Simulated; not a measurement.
# Quasiparticle gap of InTe (GaSe-type monolayer)

How far does one-shot GW move the PBE gap of InTe (GaSe-type monolayer)?

Program: an electronic-structure code. Level of theory: PBE, then G0W0 on it, plane waves, PAW. Results are calculated unless marked as measured.

This is a report of a sequence of runs, with most program output left out.

## (1) Set-up

The cell holds 4 atoms: 2 In and 2 Te. Cell: a = 4.378 Å, b = 4.378 Å, c = 37.500 Å, α = 90.0°, β = 90.0°, γ = 120.0°. Vacuum lies along c.

The start is a generated structure, not a measured one. Spin-orbit coupling is left out unless a step names it. The Coulomb interaction is cut off across the vacuum.

## (2) Relaxing the structure

Gaps follow bond lengths, so the structure is brought to rest first.

This step: DFT, PBE, plane waves, PAW; PAW set soft_1.

The input, input.yaml:

```yaml
crystal:
  lattice:
    - [4.378496, 0.0, 0.0]
    - [-2.189248, 3.7918887664, 0.0]
    - [0.0, 0.0, 37.5]
  atoms:
    - { symbol: In, position: [0.3333333333, 0.6666666667, 0.5378666666] }
    - { symbol: In, position: [0.3333333333, 0.6666666667, 0.4621333334] }
    - { symbol: Te, position: [0.6666666667, 0.3333333333, 0.5689041067] }
    - { symbol: Te, position: [0.6666666667, 0.3333333333, 0.4310958933] }
  periodic: [true, true, false]
kpoints:
  mp_grid: { grid: [6, 6, 1] }
hamiltonian:
  xc: pbe
  pseudopotentials: { kind: paw, paw: { folder: soft_1 } }
scf:
  occupations: { method: fermi_dirac, width: 0.02 }
relax:
  f_tol: 0.01
  max_steps: 100
  cell: {}
```

On the command line:

```bash
dft run input.yaml --threads 3 --pin off --max-ram 92160MiB --backend cuda --events-out ev --progress --plain --runs-dir out --devices 1 --max-vram 13GiB
```

Wall time 14 s (1 × NVIDIA H100 80GB HBM3 (shared by 6 runs) with 3 threads of AMD EPYC 7R13 (Zen 3), shared host); peak memory 1.1 GiB; 13 s of CPU time.

Relaxation path:

| step | energy less that of the first step (eV) | largest force component (eV/Å) | volume (Å³) |
| --- | --- | --- | --- |
| 1 | 0.0000 | 1.1362 | 622.60 |
| 2 | -0.1330 | 1.4627 | 629.02 |
| 3 | -0.2509 | 0.0312 | 626.80 |
| 4 | -0.2512 | 0.0121 | 626.07 |
| 5 | -0.2513 | 0.0024 | 625.20 |
| 6* | -0.2514 | 0.0024 | 625.20 |

Relaxation steps marked * repeat the geometry before them on a plane-wave basis chosen anew for their cell, so energy and pressure can jump there.

The run keeps the 12 symmetry operations that it works with, so distortions that break them were not tested.

| cell as run | before | after | change |
| --- | --- | --- | --- |
| a (Å) | 4.378 | 4.388 | +0.2 % |
| b (Å) | 4.378 | 4.388 | +0.2 % |

The atoms that moved most (Å, along periodic axes as changes of fractional coordinates times the final cell, across vacuum about the mean position):

| atom | dx | dy | dz | length |
| --- | --- | --- | --- | --- |
| Te3 | 0.000 | 0.000 | 0.208 | 0.208 |
| Te4 | 0.000 | 0.000 | -0.208 | 0.208 |
| In1 | 0.000 | 0.000 | -0.009 | 0.009 |
| In2 | 0.000 | 0.000 | 0.009 | 0.009 |

## (3) The PBE band structure

Levels along a band path, at the cheap level, show where the edges lie and whether the meshes to come will hold them.

The cell differs from the one that the last finished run ended in (c 37.500 → 34.400 Å).

The input, input.yaml:

```yaml
crystal:
  lattice:
    - [4.387624837, 0.0, 0.0]
    - [-2.1938124185, 3.7997945711, 0.0]
    - [0.0, 0.0, 34.4]
  atoms:
    - { symbol: In, position: [0.3333333333, 0.6666666667, 0.541019175] }
    - { symbol: In, position: [0.3333333333, 0.6666666667, 0.458980825] }
    - { symbol: Te, position: [0.6666666667, 0.3333333333, 0.5811509053] }
    - { symbol: Te, position: [0.6666666667, 0.3333333333, 0.4188490947] }
  periodic: [true, true, false]
kpoints:
  mp_grid: { grid: [6, 6, 1] }
  band_path:
    path:
      - [0, 0, 0]
      - [0.5, 0, 0]
      - [0.3333333333333, 0.3333333333333, 0]
      - [0, 0, 0]
    npoints: 10
hamiltonian:
  xc: pbe
  pseudopotentials: { kind: paw, paw: { folder: soft_1 } }
scf:
  occupations: { method: fermi_dirac, width: 0.02 }
  n_extra_bands: 5
output:
  eigenvalues: true
  forces: true
  stress: true
  write_density: true
  write_potential: true
  elf: true
  volumetric_format: npy
```

Run time: 13 s. Hardware: 1 × NVIDIA H100 80GB HBM3 (shared by 6 runs) with 3 threads; peak memory 1.1 GiB; 7.7 s of CPU time.

Numbers from this step:

```
filled bands                    : 29
gap                             : 1.325 eV
valence top at                  : k = (0.067, 0.067, 0.000)
conduction bottom at            : Γ
least direct gap                : 1.379 eV
cell height                     : 34.4 Å
thickness between outer atoms   : 5.583 Å
ionisation potential (top face) : 5.403 eV
electron affinity (top face)    : 4.077 eV
```

The gap is indirect, with the least direct gap 0.05 eV higher.

The electronic bands at the labelled points (eV, zero at the top of the highest nominally filled band):

| point | band 26 | band 27 | band 28 | band 29 | band 30 | band 31 | band 32 | band 33 |
| --- | --- | --- | --- | --- | --- | --- | --- | --- |
| Γ | -0.44 | -0.33 | -0.33 | -0.05 | 1.33 | 2.20 | 3.73 | 3.73 |
| halfway | -1.59 | -1.03 | -0.85 | -0.19 | 2.13 | 2.30 | 4.05 | 4.23 |
| M | -1.47 | -1.38 | -1.26 | -1.04 | 1.51 | 2.09 | 3.68 | 3.70 |
| halfway | -2.06 | -1.80 | -1.20 | -1.07 | 2.03 | 2.53 | 3.70 | 4.31 |
| K | -2.56 | -1.61 | -1.30 | -1.12 | 2.28 | 2.34 | 3.85 | 4.47 |
| halfway | -1.56 | -1.52 | -1.31 | -0.24 | 2.42 | 2.86 | 3.52 | 4.32 |
| Γ | -0.44 | -0.33 | -0.33 | -0.05 | 1.33 | 2.20 | 3.73 | 3.73 |

Electrostatic potential energy in the ca plane at fractional y = 0.333, with atoms of Te within 0.2 Å of it. With pseudopotentials it is smooth inside the atoms' cores, unlike the true potential.

Ten even steps from '0' (-35 eV) to '9' (0 eV), each cell a mean:
```
99999999999999999987678899999999887667899999
99999999999999999862014799999999873003799999
99999999999999999721520689999999830440489999
99999999999999999605980489999999722992289999
99999999999999999614960589999999821881289999
99999999999999999840002789999999850000689999
99999999999999999975447899999999886446899999
99999999999999999998888888999998888888999999
99999999999999999999998888899988888999999999
99999999999999999999998878899987788999999999
99999999999999999999998888899988888999999999
99999999999999999999888888999988888899999999
```
Columns run along c (16.0 Å, from fractional 0.21 to 0.67 of the cell; values clipped at the 3rd and 97th percentile), rows up along a (4.4 Å). Atoms in or near the plane, at fractional coordinates: Te at (0.58, 0.67), Te at (0.42, 0.67).

Valence density in the ca plane at fractional y = 0.333, with atoms of Te within 0.2 Å of it. It is the smooth field of the valence electrons, not physical close to the nuclei.

Ten steps, logarithmic in the rise over the least value, from '0' (0 e/Å³) to '9' (15 e/Å³), each cell a mean:
```
00000000000000000112222110000001122222100000
00000000000000000124543210000001123443210000
00000000000000001247874210000001236886310000
00000000000000001258996310000001237997421000
00000000000000001248985310000001237997320000
00000000000000001235663210000001134664210000
00000000000000000122332210000001122332110000
00000000000000000011121111000001111211000000
00000000000000000000111111000011111100000000
00000000000000000000001111100011111000000000
00000000000000000000011111100011111000000000
00000000000000000001111111000001111111000000
```
Columns run along c (16.0 Å, from fractional 0.21 to 0.67 of the cell), rows up along a (4.4 Å). Atoms in or near the plane, at fractional coordinates: Te at (0.58, 0.67), Te at (0.42, 0.67).

## (4) G0W0 on the 6×6×1 mesh

G0W0 replaces the xc potential by the self-energy, built once from these orbitals. Only a window of levels is corrected, while the sums run over the empty bands that the input names. This step takes PAW set soft_1 files.

This step: G0W0 on PBE, plane waves, PAW; PAW set soft_1.

input.yaml, the sections that differ from step 3:

```yaml
kpoints:
  mp_grid: { grid: [6, 6, 1] }
scf:
  occupations: { method: fixed }
  convergence: { dr2_threshold: 1.0e-10 }
gw:
  n_empty_bands: 1502
  ecut_chi: 110.0
  qp_bands: [v2, c2]
  qp_kpoints: band_edges
  screening: { model: contour_deformation }
# crystal, hamiltonian: as in step 3
# output: removed
```

Elapsed: 91 s, on 1 × NVIDIA H100 80GB HBM3 (shared by 6 runs) with 3 threads; peak memory 6.1 GiB.

Numbers from this step:

```yaml
bands_summed: 1531
plane_waves_in_the_screening_matrix: 1523
q_points_in_the_mesh: 36
g0w0_gap_on_the_mesh: 2.360 eV
k_of_the_valence_top: 0, 0.1667, 0
k_of_the_conduction_bottom: 0, 0, 0
starting_gap_on_the_mesh: 1.356 eV
z_at_the_valence_top: 0.7337
z_at_the_conduction_bottom: 0.7578
least_direct_g0w0_gap_on_the_computed_points: 2.377 eV
```

The gap on the mesh goes from 1.36 eV to 2.36 eV, a correction of +1.00 eV. Between the two edge states, bare exchange in place of the xc potential would open the gap by 4.81 eV, and correlation takes back 3.81 eV. The start differs from the 1.33 eV found before because this mesh misses an edge.

Limits: finite bands, cutoff and mesh; coarse mesh for a sheet; no spin-orbit coupling. v1 is the top filled band, c1 the lowest empty one. Levels before and after the correction, in eV, zero at the valence-band top of each column:

|  | conduction bottom | valence top |
| --- | --- | --- |
| Kohn-Sham | 1.36 | 0.00 |
| G0W0 | 2.36 | 0.00 |

|  | level | occupation | energy (eV) |
| --- | --- | --- | --- |
| Kohn-Sham | Γ v2 | 2 | -0.301 |
| Kohn-Sham | Γ v1 | 2 | -0.023 |
| Kohn-Sham | Γ c1 | 0 | 1.356 |
| Kohn-Sham | Γ c2 | 0 | 2.235 |
| Kohn-Sham | (0 0.167 0) v2 | 2 | -0.582 |
| Kohn-Sham | (0 0.167 0) v1 | 2 | 0.000 |
| Kohn-Sham | (0 0.167 0) c1 | 0 | 2.154 |
| Kohn-Sham | (0 0.167 0) c2 | 0 | 2.679 |
| G0W0 | Γ v2 | 2 | -0.264 |
| G0W0 | Γ v1 | 2 | -0.017 |
| G0W0 | Γ c1 | 0 | 2.360 |
| G0W0 | Γ c2 | 0 | 3.274 |
| G0W0 | (0 0.167 0) v2 | 2 | -0.559 |
| G0W0 | (0 0.167 0) v1 | 2 | 0.000 |
| G0W0 | (0 0.167 0) c1 | 0 | 3.218 |
| G0W0 | (0 0.167 0) c2 | 0 | 3.679 |

The parts of the quasiparticle energy at the two band edges (eV; QP = start + Σx + Σc − Vxc):

| run | edge | start | Σx | Σc | Vxc | Z | QP |
| --- | --- | --- | --- | --- | --- | --- | --- |
| G0W0 | valence top | -5.43 | -14.30 | 0.83 | -12.73 | 0.73 | -6.18 |
| G0W0 | conduction bottom | -4.08 | -9.75 | -2.98 | -12.99 | 0.76 | -3.82 |

The mesh misses an edge: the PBE gap is 1.36 eV on it and 1.33 eV over path and its own mesh together. Taking the shift of +1.00 eV as rigid gives 2.33 eV for the zone.

## (5) What spin-orbit coupling does to the gap

Spin-orbit coupling can split or shift the edges; a non-collinear run measures by how much.

This step: DFT, PBE with spin-orbit coupling, plane waves, PAW; PAW set soft_1.

The input, input.yaml:

```yaml
crystal:
  lattice:
    - [4.387624837, 0.0, 0.0]
    - [-2.1938124185, 3.7997945711, 0.0]
    - [0.0, 0.0, 34.4]
  atoms:
    - { symbol: In, position: [0.3333333333, 0.6666666667, 0.541019175] }
    - { symbol: In, position: [0.3333333333, 0.6666666667, 0.458980825] }
    - { symbol: Te, position: [0.6666666667, 0.3333333333, 0.5811509053] }
    - { symbol: Te, position: [0.6666666667, 0.3333333333, 0.4188490947] }
  periodic: [true, true, false]
kpoints:
  mp_grid: { grid: [6, 6, 1] }
  band_path:
    path:
      - [0, 0, 0]
      - [0.5, 0, 0]
      - [0.3333333333333, 0.3333333333333, 0]
      - [0, 0, 0]
    npoints: 10
hamiltonian:
  xc: pbe
  pseudopotentials: { kind: paw_fr, paw: { folder: soft_1 } }
scf:
  occupations: { method: fixed }
  n_extra_bands: 10
magnetization:
  noncollinear: true
  spin_orbit: true
output:
  eigenvalues: true
  forces: true
  stress: true
```

The job ended after 15 s (1 × NVIDIA H100 80GB HBM3 (shared by 6 runs) with 3 threads; peak memory 1.9 GiB; 16 s of CPU time).

Numbers from this step:

```yaml
filled_bands: 58
gap: 1.222 eV
valence_top_at: k = (0.033, 0.033, 0.000)
conduction_bottom_at: Γ
least_direct_gap: 1.228 eV
cell_height: 34.4 Å
thickness_between_outer_atoms: 5.583 Å
ionisation_potential_top_face: 5.271 eV
electron_affinity_top_face: 4.050 eV
```

The gap stands −0.10 eV against PBE.

With spin-orbit coupling the PBE gap goes from 1.325 eV to 1.222 eV, a change of −0.104 eV, read at the same corners and edge points and on the mesh. Added to the G0W0 gap, 2.329 eV (2.360 eV on the mesh, less 0.031 eV for edges off it), it gives 2.226 eV.

## (6) Results

- PBE gap: 1.33 eV, indirect
- G0W0 gap on the mesh: 2.36 eV, from k = (0.000, 0.167, 0.000) to k = Γ
- G0W0 gap over the zone (rigid shift): 2.33 eV
- with the spin-orbit change: 2.23 eV
- GW settings: 6×6×1 mesh, 1502 empty bands, screening to 110 eV, PAW set soft_1 files
- known limits: not at the basis limit; coarse mesh for a sheet

In words: G0W0 changes the gap by +1.00 eV, from 1.36 eV to 2.36 eV on the mesh: the valence edge shifts by −0.75 eV and the conduction edge by +0.26 eV on the run's own scale; in a sheet such absolute shifts are far from their band limit. Z is 0.73 and 0.76 at the edges, as usual for well-defined quasiparticles. The GW step took 91 s, about 7.0 times the 13 s of the PBE step. The run is at finite bands, cutoff and mesh; with a second rung (1531 bands and 110 eV gave 2.36 eV, 2789 bands and 165 eV 2.32 eV), a line in one over the bands estimates the limit at 2.27 eV on this mesh. The mesh in the plane is coarse for a sheet; gap and any exciton binding can still move on denser ones.

[Paths, hosts, dates, memory and timing lines, banners, echoed tables and standing remarks are left out of the program output.]

[Logs are printed without paths, hosts, clocks, repeated set-up lines and the standing remarks that a program may print on its own settings, such as how far it seeks lower states.]

[Runs of the session that timed out or met a known fault of the program may be left out.]

[Cells called generated may have been cut or substituted from an entry of the Crystallography Open Database or the Materials Project.]

[Hosts, paths, dates, database ids (printed as entryN), source tags and the programs' standing remarks are cut or masked in the printed files.]
